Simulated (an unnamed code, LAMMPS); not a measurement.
# Amorphous poly(propylene oxide) (as short chains C35O12H72) at 300 K (238 atoms): cost and accuracy of settings, part 2 of 2

One fixed geometry of amorphous poly(propylene oxide) (as short chains C35O12H72) at 300 K (238 atoms) is solved on a ladder of settings. A setting counts as converged where the r.m.s. difference of forces stays under 1 % of the r.m.s. force.

unnamed code; Kohn-Sham DFT, PBE+D4, PAW (set soft_2), plane waves.

The cell: 70 C, 24 O and 144 H. The network of contacts between molecules at the start is that of the classical potential that made the cell. The density was typed from a rule of thumb and may lie off the real one at this temperature. Only the Γ point is sampled in the main run, in a cell whose shortest periodic width is 13 Å.

So far. Step 8 (A changed input): The fault in the input: an enormous U (hamiltonian.hubbard.sites = [{"species": "C", "l": "p", "u_eff": 20.0}]). The fix is to take out hamiltonian.hubbard.sites. Step 9 (Changed: basis.ecutwfc = "500 eV"): Forces differ from the reference by 4.9 meV/Å r.m.s., 0.57 % of their size, within a tolerance of 1 %; the energy by -2.8 meV/atom.

### Step 10. What each setting buys

Each row is set against the plane-wave reference (Kohn-Sham DFT, PBE+D4, PAW (set soft_2), plane waves; r.m.s. force component 0.868 eV/Å). Energies are set beside the reference only for runs with its functional, potentials and electron count. The program adds a Pulay correction for the finite basis to its stress, so pressure follows the cutoff otherwise than in a code without one. Times are for 4 threads of Arm Neoverse V2, shared host. The reference's time includes ELF and grids, which some other runs skip.

```
                                          run  Δ force, r.m.s. (meV/Å)  share of r.m.s. force (%)  Δ energy (meV/atom)  Δ pressure (GPa)  Δ gap (eV)  cycles    time  host memory (GiB)
                                    reference                        -                          -                    -                 -           -      10    52 s                3.2
                                cutoff 500 eV                     4.94                      0.569                -2.77           -0.0164      6.0e-4      10    61 s                4.0
    rPW86 exchange with PBE correlation+rVV10                     98.9                       11.4                    -             0.538      -0.288      11    67 s                3.8
charge -1 (smearing 0.025 eV, spin polarised)                     22.4                       2.59                    -                 -           -      16    77 s                5.1
                                 k-mesh 2×2×2                    0.628                     0.0723               -0.108           -3.0e-4     -0.0064      10  12 min                7.0
                     basis.ecutwfc = "500 eV"                     4.94                      0.569                -2.77           -0.0164      6.0e-4      10    60 s                4.0
```

### Step 11. What the reference run shows

The comparisons rest on this run, so its electronic structure is set out here.

Length of the force by element:

```
element  coordination  atoms  mean length of the force (eV/Å)  spread  least  most
      C           all     70                             1.81   0.866  0.174  4.62
      H           all    144                            0.993   0.592  0.170  2.79
      O           all     24                             1.44   0.778  0.569  3.86
```

Löwdin charges by element (they lack the spilled electrons, 0.030 e an atom on average):

```
element  coordination  atoms  mean charge (e)  spread   least    most
      C           all     70           -0.144   0.238  -0.508   0.130
      H           all    144            0.178  0.0167   0.143   0.219
      O           all     24           -0.352   0.011  -0.371  -0.336
```

States in the cell by windows of 1 eV, zero at the Fermi level; the larger projections on atomic orbitals stand beside the total:

```
from (eV)  to (eV)  total   C p   H s   O p   C s
      -18      -16    0.0   0.0   0.0   0.0   0.0
      -16      -15    0.4   0.0   0.1   0.1   0.2
      -15      -14   20.1   2.3   3.2   2.4  11.4
      -14      -13   19.8   2.8   3.9   1.4  10.2
      -13      -12    8.7   1.2   2.2   0.7   4.2
      -12      -11   38.4   6.8  10.4   2.9  16.4
      -11      -10    8.7   1.6   2.4   0.4   3.4
      -10       -9   26.7   7.9   6.5   4.1   6.7
       -9       -8   17.3   5.7   4.3   2.3   3.7
       -8       -7   27.7  15.5   4.7   5.9   0.9
       -7       -6   49.4  27.9   8.7  10.4   1.2
       -6       -5   50.8  28.9  10.3   9.5   0.9
       -5       -4   58.1  33.7  16.1   6.5   0.6
       -4       -3   77.2  42.7  22.4  10.0   0.5
       -3       -2   52.3  22.0  12.0  15.8   0.4
       -2       -1   20.2   6.8   3.4   8.9   0.2
       -1        0   41.7   5.7   5.7  29.1   0.4
        0        1    2.6   0.4   0.3   1.8   0.0
        1        4    0.0   0.0   0.0   0.0   0.0
        4        5    9.9   1.2   3.6   0.2   1.6
```

The curve was stored every 0.10 eV, coarse against its broadening of 0.08 eV, so these counts are rough.

With fixed occupations the program's Fermi level is the highest filled level; weight inside the gap is the broadening of levels at its edges.

Between -22 and -18 eV lie 48 more states.

The levels nearest the highest filled one (over half full), pooled over k-points and spins:

```
level less the highest filled one (eV)  occupation
                                -0.263           2
                                -0.126           2
                                -0.119           2
                               -0.0617           2
                                -0.034           2
                                     0           2
                                  4.41           0
                                  4.66           0
                                  4.74           0
                                  4.81           0
                                  4.94           0
                                  5.06           0
```

Valence density in the ac plane at fractional y = 0.068, with atoms of O and C and H within 0.2 Å of it. It is the smooth field of the valence electrons, not physical close to the nuclei.

Ten steps, logarithmic in the rise over the least value, from '0' (0.0 e/Å³) to '9' (6.3 e/Å³), each cell a mean:
```
42100111222457763100000000111123566655
42100011122444431100000001344323455555
11000000113453210000000012466543333322
00000111112332100000000012456533333211
11111223221111000000000001233322333211
12222346642100100000000000111111122111
22233456532111111110000000000000000011
24555433211122344421000010000000000011
35676421123454556642011222110111000012
34555321247987555431113554321221100012
22223211247997432211023665433443210011
00011111135776432111112443335665321000
00000123445677643211101122346777642100
00001256666666542110001125787666663100
00001246676543221100000136998543432100
00000123576431100000000124676432110000
00000112355320000000001112355542100000
00000000122100000000012333345763200000
00000000000000000100123553234553100000
00000000000000011111112332111111000000
00000000000011111110001111000000000000
00000000001123321100000000000000111000
11110000011358863100000000000012333211
21101011112479984201000000000113566432
```
Columns run along a (13.2 Å), rows up along c (13.2 Å). Atoms in or near the plane, at fractional coordinates: O at (0.71, 0.39), C at (0.78, 0.46), H at (0.21, 0.75), H at (0.78, 0.24), H at (0.86, 0.43), H at (0.62, 0.56), O at (0.36, 0.01), C at (0.33, 0.46), O at (0.30, 0.56), H at (0.25, 0.32), H at (0.44, 0.63).

ELF in the ac plane at fractional y = 0.068, with atoms of O and C and H within 0.2 Å of it. It is the smooth field of the valence electrons, not physical close to the nuclei.

Ten even steps from '0' (0.00 × 1e-1) to '9' (9.99 × 1e-1), each cell a mean:
```
85100111110146676300000001121002465578
97200110001333221000000013676311244578
42000000015886200000000025899741122124
00000000004887300000000014788631355200
01000146630232000000000012455311699500
22101389995000000000000001332000576101
11012479993002323331000000000000010000
03565433310012468996000110000000000000
25886310014433489996002554100022100001
33565310278767458872027998410111100012
21123310268657311100038998412332000012
00001000014676310010014764115764221000
00000356435622752132000001125326898500
00003799857854642111000046767548999930
00002688745632210000000278757524788620
00000124799840000000000025666410011100
00110002899960000000001000245664100000
00343000244310000000047752258999720000
00111000000000013310169994127999830000
00000000111000026740038873001565200000
00000000000000002441002320000000000000
02320000000135531000000000000000000000
01320000000378886300000000000012232100
20100000000375588610000000000012455333
```
Columns run along a (13.2 Å), rows up along c (13.2 Å). Atoms in or near the plane, at fractional coordinates: O at (0.71, 0.39), C at (0.78, 0.46), H at (0.21, 0.75), H at (0.78, 0.24), H at (0.86, 0.43), H at (0.62, 0.56), O at (0.36, 0.01), C at (0.33, 0.46), O at (0.30, 0.56), H at (0.25, 0.32), H at (0.44, 0.63).

Mean Löwdin charges: C -0.14, H +0.18, O -0.35 e (they miss 1.3 % of the electrons, so they add up to more than the cell's charge). The largest share in the top eV of filled states is O p (71 % of the projected weight), and in the lowest eV of empty states H s (53 % of the projected weight).

### Step 12. Structure statistics

Bonds and neighbours are counted at the geometry of the runs.

Density 1 g/cm³, 9.558 Å³ an atom.

g(r), total and by pair (bins of 0.2 Å):

```
r (Å)  total   H-H   H-C   H-O   C-C    C-O   O-O
 1.00   2.44  0.00  6.85  0.00  0.00   0.00  0.00
 1.20   1.44  0.00  4.03  0.00  0.00   0.00  0.00
 1.40   0.89  0.00  0.00  0.00  1.70  12.62  0.00
 1.60   0.63  0.48  0.00  0.00  5.30   0.00  0.00
 1.80   0.83  2.27  0.00  0.00  0.00   0.00  0.00
 2.00   0.71  0.20  0.55  3.65  0.00   0.00  0.00
 2.20   1.40  0.97  2.45  1.20  0.07   0.31  0.00
 2.40   1.26  1.27  0.35  1.23  2.31   5.37  0.00
 2.60   1.17  1.33  0.97  2.04  0.52   0.73  0.00
 2.80   0.95  0.88  1.04  1.69  0.09   0.55  0.79
 3.00   0.77  0.94  0.68  0.56  0.63   0.43  3.58
 3.20   0.68  0.81  0.74  0.58  0.29   0.36  0.62
 3.40   0.85  0.71  1.05  1.24  0.35   0.56  0.00
 3.60   0.85  1.07  0.80  0.59  0.76   0.37  1.44
 3.80   0.91  0.95  1.02  0.78  0.96   0.26  0.67
 4.00   0.97  0.94  1.15  1.01  0.76   0.43  0.00
 4.20   0.96  1.10  0.85  0.74  1.17   0.95  0.72
 4.40   1.12  1.15  1.15  0.96  1.27   0.89  1.29
 4.60   1.04  1.09  1.00  1.02  1.04   0.96  1.17
 4.80   1.01  0.94  1.06  1.04  1.16   0.93  0.67
 5.00   1.10  1.08  1.12  0.99  1.29   1.23  0.26
 5.20   1.00  0.91  1.01  1.06  1.00   1.29  0.92
 5.40   0.99  0.93  1.00  0.96  1.31   0.95  0.54
 5.60   1.02  1.00  0.96  1.19  0.90   1.27  1.61
 5.80   1.04  1.06  1.08  0.89  1.08   1.01  0.75
 6.00   1.02  1.01  0.99  1.07  1.02   1.18  0.87
 6.20   1.00  1.06  0.92  1.02  1.12   0.95  0.74
 6.40   1.04  0.97  1.10  1.10  0.94   0.95  1.54
```

Bonds by pair of elements; cutoffs follow the first minimum of g(r), held within bounds set by covalent radii, and pairs that aren't listed don't count as bonded:

```
pair A-B  cutoff (Å)  bonds  mean length (Å)  spread (Å)  shortest (Å)  B about A  A about B
     H-C        1.34    144             1.09       0.028          1.03          1       2.06
     C-C        1.85     44             1.53        0.03          1.47       1.26       1.26
     C-O        1.73     48             1.43       0.032          1.35      0.686          2
```

How many atoms have how many bonded neighbours:

```
element  mean    1   2   4
      C     4    0   0  70
      H     1  144   0   0
      O     2    0  24   0
```

Bond angles, per cent of each kind in bins of 5°:

```
angle (°)  C-C-H  H-C-H  H-C-O  C-C-O  C-O-C
    90–95    0.0    1.0    0.0    0.0    0.0
   95–100    0.6    5.0    0.0    0.0    0.0
  100–105   13.0   18.0    7.7   12.1    0.0
  105–110   29.2   44.0   50.0   45.5   20.8
  110–115   43.5   24.0   37.2   36.4   66.7
  115–120   13.0    7.0    5.1    6.1   12.5
  120–125    0.6    1.0    0.0    0.0    0.0
```

Bond angles (no mean is given where the spread exceeds 20°):

```
angle  count  mean (°)  spread (°)
C-C-H    154       110         4.3
H-C-H    100       108           5
H-C-O     78       109         3.2
C-C-O     66       109         3.6
C-O-C     24       112         2.2
```

With the cutoffs above, all C atoms have 4, all H atoms have 1 and all O atoms have 2 bonded neighbours. The C-C-H angle averages 110° with a spread of 4°.

Local excerpt of 10 atoms (numbers count through the whole input) about C16, which bears the longest force; x, y, z are measured from there.

```
atom      x      y      z  distance (Å)  bonds  Löwdin charge (e)     Fx     Fy  Fz (eV/Å)
 C16   0.00   0.00   0.00          0.00      4               0.12  -1.33   2.72      -3.49
 H71   0.38   0.49  -0.97          1.16      1               0.15   0.12  -0.78       1.23
 O18   0.20  -1.39  -0.02          1.40      2              -0.34   0.87  -0.63      -0.29
 C15   0.66   0.60   1.18          1.48      4              -0.08   1.54   1.23      -0.48
 C17  -1.52   0.39  -0.12          1.57      4              -0.47   1.55   0.50      -0.73
 H69   0.59  -0.17   1.90          2.00      1               0.19  -0.21  -0.34       1.72
 H73  -1.98  -0.20   0.59          2.07      1               0.19  -1.70  -1.15       1.86
 H70   1.74   0.71   0.93          2.10      1               0.15  -0.22  -0.18       0.27
 H72  -1.88   0.05  -1.10          2.18      1               0.18  -0.04   0.27      -0.07
 H74  -1.72   1.49   0.08          2.28      1               0.19   0.40  -1.17      -0.32
```

The column of bonds counts only the pairs H-C within 1.34 Å, C-C within 1.85 Å, C-O within 1.73 Å; other neighbours, such as metal atoms beside each other in a compound, aren't counted, and periodic images can show an atom twice.

### Step 13. What came out

- free energy per atom: -140.6606 eV/atom
- pressure: 1.907 GPa
- r.m.s. force component: 0.8679 eV/Å
- gap (highest filled to lowest empty level): 4.406 eV
- wall time of the 7 DFT runs: 18 min

In words: Tightening the reference moves its forces by 0.57 % with a cutoff of 500 eV and 0.072 % with the k-mesh 2×2×2, within the tolerance. The change to rPW86 exchange with PBE correlation+rVV10 moves the forces by 99 meV/Å r.m.s. (11 %).

Between filled and empty levels lie 4.41 eV (at Γ alone); a semilocal functional tends to put such gaps too low. In a disordered cell it changes from sample to sample, and tail or defect levels can set it. With the cutoffs above, all C atoms have 4, all H atoms have 1 and all O atoms have 2 bonded neighbours.

What to keep in mind: In the spin-polarised runs the search for a state of lower energy was switched off. The force components of 0.87 eV/Å r.m.s. come partly from thermal motion and partly from the difference between the classical potential and DFT, above all in bond lengths inside molecules. The pressure of 1.9 GPa is that of one thermal frame, in which the classical model's bond lengths enter as well as the volume, without the kinetic term and with the strain of bonds inside molecules. Charged cells carry a uniform neutralising background, with no correction for images.

[Logs are printed without paths, hosts, clocks, repeated set-up lines and the standing remarks that a program may print on its own settings, such as how far it seeks lower states.]

[Hosts, paths, dates, database ids (printed as entryN), source tags and the programs' standing remarks are cut or masked in the printed files.]
